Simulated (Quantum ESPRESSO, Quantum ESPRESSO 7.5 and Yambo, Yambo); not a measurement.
## AlN (honeycomb monolayer): bands and cutoff in G0W0 with Yambo

Aim: raise bands and screening cutoff together for AlN (honeycomb monolayer) and follow gap.

Main program and level: Quantum ESPRESSO 7.5 and Yambo 5.3.0; PBE and many-body steps on it, plane waves.

## 1. The structure

The cell holds 2 atoms: 1 Al and 1 N. Cell: a = 3.127 Å, b = 3.127 Å, c = 14.000 Å, α = 90.0°, β = 90.0°, γ = 120.0°. Vacuum lies along c.

The structure was relaxed with PBE. The runs that relaxed it are not among those shown.

## 2. Empty states on the mesh, 12×12×1 mesh, 161 bands

This step: Quantum ESPRESSO 7.5; DFT, PBE, plane waves, norm-conserving pseudopotentials.

The sums over transitions need many empty states on a uniform mesh; this step solves for them.

Input file pw.in:

```
&control
  calculation = 'nscf'
  prefix = 'x'
  outdir = 'o'
  pseudo_dir = 'pseudo'
/
&system
  ibrav = 0
  nat = 2
  ntyp = 2
  ecutwfc = 72.0
  nbnd = 161
  force_symmorphic = .true.
/
&electrons
  conv_thr = 1e-9
  electron_maxstep = 80
  diago_full_acc = .true.
  diago_thr_init = 5e-6
/
ATOMIC_SPECIES
  Al 26.982 Al.upf
  N 14.007 N.upf
CELL_PARAMETERS angstrom
  3.1271796065 -0.0000000001 0.0000000000
  -1.5635898031 2.7082169815 0.0000000000
  0.0000000000 0.0000000000 14.0000000000
ATOMIC_POSITIONS crystal
  Al 0.3333333333 0.6666666667 0.5000000000
  N 0.6666666667 0.3333333333 0.5000000000
K_POINTS automatic
  12 12 1 0 0 0
```

Run with:

```console
$ OMP_NUM_THREADS=1 mpirun -n 8 pw.x -nk 4 -in pw.in > pw.out
```

The program printed:

```text
Program PWSCF v.7.5 starts

     This program is part of the open-source Quantum ESPRESSO suite
     for quantum simulation of materials; please cite
         "P. Giannozzi et al., J. Phys.:Condens. Matter 21 395502 (2009);
         "P. Giannozzi et al., J. Phys.:Condens. Matter 29 465901 (2017);
         "P. Giannozzi et al., J. Chem. Phys. 152 154105 (2020);
     in publications or presentations arising from this work. More details at

     Atomic positions and unit cell read from directory:
     o/x.save/

     Message from routine setup:
[...]
69.1828

          k = 0.0000 0.1925 0.0000 (  8202 PWs)   bands (ev):

[...]
35.5822  36.3263  36.4159  38.0289  38.5531  38.7002  39.4319  39.8330
     [... 9 further rows ...]
    67.6958  67.7011  68.4290  68.7978  68.9820  69.0991  69.2165  70.1324
    70.4291

          k = 0.0000 0.2887 0.0000 (  8228 PWs)   bands (ev):

     [... further k-points ...]

     highest occupied, lowest unoccupied level (ev):    -3.1322   -0.2256

     XML data file, pseudopotentials, collected wavefunctions

=------------------------------------------------------------------------------=
   JOB DONE.
=------------------------------------------------------------------------------=
```

Elapsed: 33 s, on 8 MPI ranks of Arm Neoverse V1, shared host; peak memory 0.84 GiB.

This step gave:

* gap: 2.907 eV
* k of the valence top: 0.3333, 0.3333, 0
* k of the conduction bottom: 0, 0, 0
* least direct gap: 3.616 eV
* k points computed: 19
* lowest point of the top converged band, above the valence top: 68.9329 eV

On this mesh the gap is 2.907 eV.

The density comes from a self-consistent run that is not shown.

## 3. Conversion and set-up

This step: Yambo 5.3.0; conversion and set-up on PBE, plane waves, norm-conserving pseudopotentials.

The states are converted to the many-body program's format and the q mesh is built.

Run with:

```console
$ (cd o/x.save; p2y > p2y.log; mv SAVE ../..); yambo > setup.log
```

The program printed:

```text
 Yambo, version 5.3.0

 [02] CORE Variables Setup
 =========================

  [02.01] Unit cells
  ==================

  Cell kind             :  HCP
  Atoms in the cell     :  Al  N
  number of Al atoms    :  1
  number of N  atoms    :  1

  List of atomic masses
  Mass of Al    :  26.98200
  Mass of N     :  14.00700

  List of atomic coordinates    : [cc]
  Al1       : -0.10650E-09   3.4119       13.228      order 1
  N1       :   2.95476   1.70593  13.22808  order 2

  Alat factors          :   5.90951   5.11779  26.45617 [a.u.]
  Direct lattice volume :  800.1307 [a.u.]
[...]
rlu = crystal or reduced units; cc = cartesian coordinates; iku = interal k-units

 Q [ 1]         [rlu]:  0.000000  0.000000  0.000000
 Q [ 2]         [rlu]:  0.60293E-17  0.83333E-01   0.0000
 Q [ 3]         [rlu]:  0.12059E-16  0.16667       0.0000
[...]
Q [ 8]         [rlu]:  0.083333  0.083333  0.000000
 Q [ 9]         [rlu]:  0.083333  0.166667  0.000000
 Q [10]         [rlu]:  0.083333  0.250000  0.000000
     [... 7 further rows ...]
 Q [18]         [rlu]:  0.250000  0.333333  0.000000
 Q [19]         [rlu]:  0.333333  0.333333  0.000000

  [03.01] X indexes
  =================

   [03.01.01] Sigma indexes
   ========================

 [06] Game Over & Game summary
```

## 4. 36 bands, 95.2 eV

Now the one-shot GW correction: screening in the RPA, then the self-energy of the levels asked for.

This step: G0W0 on PBE, plane waves, norm-conserving pseudopotentials.

Input file gw1.in:

```
HF_and_locXC
gw0
dyson
ppa
em1d
rim_cut
rim_w
RandQpts= 3000000
RandGvec= 100 RL
CUTGeo= "slab z"
RandGvecW= 9 RL
EXXRLvcs= 72 Ry
VXCRLvcs= 288 Ry
Chimod= "HARTREE"
% BndsRnXp
 1 | 36 |
%
NGsBlkXp= 7 Ry
% LongDrXp
 1 | 1 | 0 |
%
% GbndRnge
 1 | 36 |
%
DysSolver= "n"
ExtendOut
PPAPntXp= 27.21138 eV
% QPkrange
 19 | 19 | 3 | 6 |
 1 | 1 | 3 | 6 |
%
```

Run with:

```console
$ OMP_NUM_THREADS=1 mpirun -n 8 yambo -F gw1.in -J gw1 -C gw1 > gw1.log
```

The program printed:

```text
 Yambo, version 5.3.0

 [02] CORE Variables Setup
 =========================

  [... cell, symmetries and grids as in the set-up ...]

  [02.05] Energies & Occupations
  ==============================

  [X] === General ===
  [X] Electronic Temperature                        :  0.000000  0.000000 [eV K]
  [X] Bosonic    Temperature                        :  0.000000  0.000000 [eV K]
  [X] Finite Temperature mode                       : no
  [X] El. density                                   :  0.67472E+23 [cm-3]
  [X] Fermi Level                                   : -3.132213 [eV]

  [X] === Gaps and Widths ===
  [X] Conduction Band Min                           :  2.906608 [eV]
  [X] Valence Band Max                              :  0.000000 [eV]
  [X] Filled Bands                                  :   4
  [X] Empty Bands                                   :    5  161
  [X] Direct Gap                                    :  3.616364 [eV]
  [X] Direct Gap localized at k                     :  1
  [X] Indirect Gap                                  :  2.906608 [eV]
  [X] Indirect Gap between kpts                     :  19   1
  [X] Last valence band width                       :  1.221556 [eV]
  [X] 1st conduction band width                     :  3.104217 [eV]

 [03] Transferred momenta grid and indexing
 ==========================================

 IBZ Q-points                                      :  19
 BZ  Q-points                                      :  144

 K/Q-points units:
 rlu = crystal or reduced units; cc = cartesian coordinates; iku = interal k-units

 Q [ 1]         [rlu]:  0.000000  0.000000  0.000000
 Q [ 2]         [rlu]:  0.60293E-17  0.83333E-01   0.0000
 Q [ 3]         [rlu]:  0.12059E-16  0.16667       0.0000
 Q [ 4]         [rlu]:  0.18088E-16  0.25000       0.0000
 Q [ 5]         [rlu]:  0.24117E-16  0.33333       0.0000
 Q [ 6]         [rlu]:  0.30146E-16  0.41667       0.0000
 Q [ 7]         [rlu]: -0.36176E-16 -0.50000       0.0000
 Q [ 8]         [rlu]:  0.083333  0.083333  0.000000
 Q [ 9]         [rlu]:  0.083333  0.166667  0.000000
 Q [10]         [rlu]:  0.083333  0.250000  0.000000
     [... 7 further rows ...]
 Q [18]         [rlu]:  0.250000  0.333333  0.000000
 Q [19]         [rlu]:  0.333333  0.333333  0.000000

 [04] Coloumb potential Random Integration (RIM)
 ===============================================

 Performing RIM of v_slab

  [04.01] RIM initialization
  ==========================

  * Diagonal components only detected *

  8 x (sBL volume)        :  0.017223 [a.u.]
  sBZ random points       :  3000000
  Points outside the sBZ  :  24000829
  RL volume               :  0.310012 [a.u.]
  Integrated volume       :  0.310001 [a.u.]

  [04.02] RIM integrals
  =====================

  Gamma point sphere radius             :  0.024023 [a.u.]
  Points outside the sphere             :  2398884
  [Int_sBZ(q=0) 1/q^2]*(Vol_sBZ)^(-1/3) =:  6.946042
                                 should be <:  7.795600

  Summary of Coulomb integrals for non-metallic bands |Q|[au] RIM/Bare

  Q [1] 0.100000E-4 0.891021 * Q [2] 0.102310 0.796960
  Q [8] 0.177205 0.933211 * Q [3] 0.204619 0.957449
  Q [9] 0.270686 0.988528 * Q [4] 0.306929 0.996262
  Q [13] 0.354411 1.001460 * Q [10] 0.368882 1.002368
  Q [5] 0.409238 1.003857 * Q [14] 0.445957 1.004362
  Q [11] 0.468841 1.004455 * Q [6] 0.511548 1.004349
  Q [17] 0.531616 1.004214 * Q [15] 0.541371 1.004151
  Q [12] 0.569636 1.003934 * Q [7] 0.613857 1.003459
  Q [18] 0.622325 1.003483 * Q [16] 0.638923 1.003350
  Q [19] 0.708822 1.002807
  Non-periodic chartesian directions : none
  Optical renormalization            :  26.45617 [au]
  Polarizability dimension           : length

 [05] Coloumb potential CutOffslab
 =================================

 Cut directionsZ
 Slab Cutoff:Z
 Symmetry test passed : yes

 [06] Dipoles
 ============

  [06.01] Setup: observables and procedures
  =========================================

 [07] Dynamic Dielectric Matrix (PPA)
 ====================================

[...]
<3|nlXC|3> = -19.22672  0.15175E-17 <3|lXC|3> = -13.87704 -0.47204E-16
 <4|nlXC|4> = -19.03998 -0.10852E-16 <4|lXC|4> = -15.13171  0.56645E-15
 <5|nlXC|5> = -2.615925  0.96949E-18 <5|lXC|5> = -6.808353  0.24516E-31
 <6|nlXC|6> = -4.388834  0.12482E-18 <6|lXC|6> = -9.320350  0.94408E-16

  [08.01] Hartree-Fock occupations report
  =======================================

  [Hartree-Fock] === General ===
  [Hartree-Fock] Electronic Temperature             :  0.000000  0.000000 [eV K]
  [Hartree-Fock] Bosonic    Temperature             :  0.000000  0.000000 [eV K]
  [Hartree-Fock] Finite Temperature mode            : no
  [Hartree-Fock] El. density                        :  0.67472E+23 [cm-3]
  [Hartree-Fock] Fermi Level                        : -3.132213 [eV]

  [Hartree-Fock] === Gaps and Widths ===
  [Hartree-Fock] Conduction Band Min                :  3.166891 [eV]
  [Hartree-Fock] Valence Band Max                   : -0.092198 [eV]
  [Hartree-Fock] Filled Bands                       :   4
  [Hartree-Fock] Empty Bands                        :    5  161
  [Hartree-Fock] Direct Gap                         :  3.932922 [eV]
  [Hartree-Fock] Direct Gap localized at k          :  2
  [Hartree-Fock] Indirect Gap                       :  3.259090 [eV]
  [Hartree-Fock] Indirect Gap between kpts          :  18   2
  [Hartree-Fock] Last valence band width            :  4.924103 [eV]
  [Hartree-Fock] 1st conduction band width          :  7.036362 [eV]

 [09] Dyson equation: Newton solver
 ==================================

  [09.01] RIM-W interpolation
  ===========================

  [WARNING] RIM-W works only for 2D semiconductors with slab cutoff
  Found compatible q grid: 2D
  q_min[ 1 ]:  0.83333E-01  0.41289E-11   0.0000     [rlu]
   0.083333  0.041667  0.000000 [iku]
  q_min[ 2 ]:  0.60293E-17  0.83333E-01   0.0000     [rlu]
   0.30771E-11  0.83333E-01   0.0000     [iku]
  G-vectors :   9
  G-vectors loaded:   63
  Number of interpolated frequencies:  2

  Evaluating coefficients q = 0
  Evaluating coefficients q = 0

  [09.02] RIM-W integrals
  =======================

  8 x (sBL volume)        :  0.017223 [a.u.]
  sBZ random points       :  3000000
  Points outside the sBZ  :  24000829
  RL volume               :  0.310012 [a.u.]
  Integrated volume       :  0.310001 [a.u.]

  [09.03] RIM integrals
  =====================

  Comparison between head Wc = W - v averages: < Wc > [au] RIM-W/RIM

   < -Wc [Q = 1] > 0.671514E-2 0.443587E-5 * < -Wc [Q = 2] > 0.002507 0.002466
   < -Wc [Q = 3] > 0.687638E-3 0.682383E-3 * < -Wc [Q = 4] > 0.269068E-3 0.267079E-3
   < -Wc [Q = 5] > 0.129039E-3 0.128293E-3 * < -Wc [Q = 6] > 0.705945E-4 0.702762E-4
   < -Wc [Q = 7] > 0.421076E-4 0.419552E-4 * < -Wc [Q = 8] > 0.929543E-3 0.922863E-3
   < -Wc [Q = 9] > 0.365439E-3 0.362882E-3 * < -Wc [Q = 10] > 0.169825E-3 0.168854E-3
   < -Wc [Q = 11] > 0.901680E-4 0.897646E-4 * < -Wc [Q = 12] > 0.525898E-4 0.524013E-4
   < -Wc [Q = 13] > 0.188912E-3 0.187893E-3 * < -Wc [Q = 14] > 0.104109E-3 0.103692E-3
   < -Wc [Q = 15] > 0.615351E-4 0.613471E-4 * < -Wc [Q = 16] > 0.384827E-4 0.383939E-4
   < -Wc [Q = 17] > 0.651539E-4 0.649727E-4 * < -Wc [Q = 18] > 0.420927E-4 0.420108E-4
   < -Wc [Q = 19] > 0.290887E-4 0.290556E-4

  Comparison between head Wc = W - v averages: < Wc > [au] RIM-W/RIM

   < -Wc [G = 1,G`=0] > 0.671514E-2 0.443587E-5 * < -Wc [G = 2,G`=0] >-0.473042E-3  0.00000
   < -Wc [G = 3,G`=0] >-0.473042E-3  0.00000 * < -Wc [G = 4,G`=0] > 0.198648E-4  0.00000
   < -Wc [G = 5,G`=0] > 0.198648E-4  0.00000 * < -Wc [G = 6,G`=0] >-0.127382E-4  0.00000
   < -Wc [G = 7,G`=0] >-0.127382E-4  0.00000 * < -Wc [G = 8,G`=0] > 0.116173E-7  0.00000
   < -Wc [G = 9,G`=0] > 0.116173E-7  0.00000

 [10] G0W0 (W PPA)
 =================

 [  GW  ] Bands range     :    1   36
 [GW/PPA] G damping       :  0.100000 [eV]

 QP @ state[ 1 ] K range:  1  1
 QP @ state[ 1 ] b range:   3   6
 QP @ state[ 2 ] K range:  19  19
 QP @ state[ 2 ] b range:   3   6

  Sc/G bands                                       :    1   36
  Sc/G damping                                     :  0.100000 ev
  Sc bands terminator                              : no
  Sx RL components                                 :   8177

  QP @ state[ 1 ] K range                          :  1  1
  QP @ state[ 1 ] b range                          :   3   6
  QP @ state[ 2 ] K range                          :  19  19
  QP @ state[ 2 ] b range                          :   3   6
  GF energies kind                                 : Perdew, Burke & Ernzerhof(X)+Perdew, Burke & Ernzerhof(C)
  GF WF`s kind                                     : Perdew, Burke & Ernzerhof(X)+Perdew, Burke & Ernzerhof(C)
  Xs energies kind                                 : Perdew, Burke & Ernzerhof(X)+Perdew, Burke & Ernzerhof(C)
  Xs WF`s kind                                     : Perdew, Burke & Ernzerhof(X)+Perdew, Burke & Ernzerhof(C)

 [14] Game Over & Game summary
```

This step gave:

```
G0W0 gap on the points computed              : 4.976 eV
starting gap on the mesh                     : 2.907 eV
k of the valence top                         : 0.3333, 0.3333, 0
k of the conduction bottom                   : 0, 0, 0
least direct G0W0 gap on the computed points : 5.531 eV
Z at the valence top                         : 0.7903
Z at the conduction bottom                   : 0.8663
```

The gap on the mesh goes from 2.91 eV to 4.98 eV, a correction of +2.07 eV.

(Continued in part 2 of 2.)

[Paths, hosts, dates, memory and timing lines, banners, echoed tables and standing remarks are left out of the program output.]

[Logs are printed without paths, hosts, clocks, repeated set-up lines and the standing remarks that a program may print on its own settings, such as how far it seeks lower states.]

[Runs of the session that timed out or met a known fault of the program may be left out.]

[Hosts, paths, dates, database ids (printed as entryN), source tags and the programs' standing remarks are cut or masked in the printed files.]
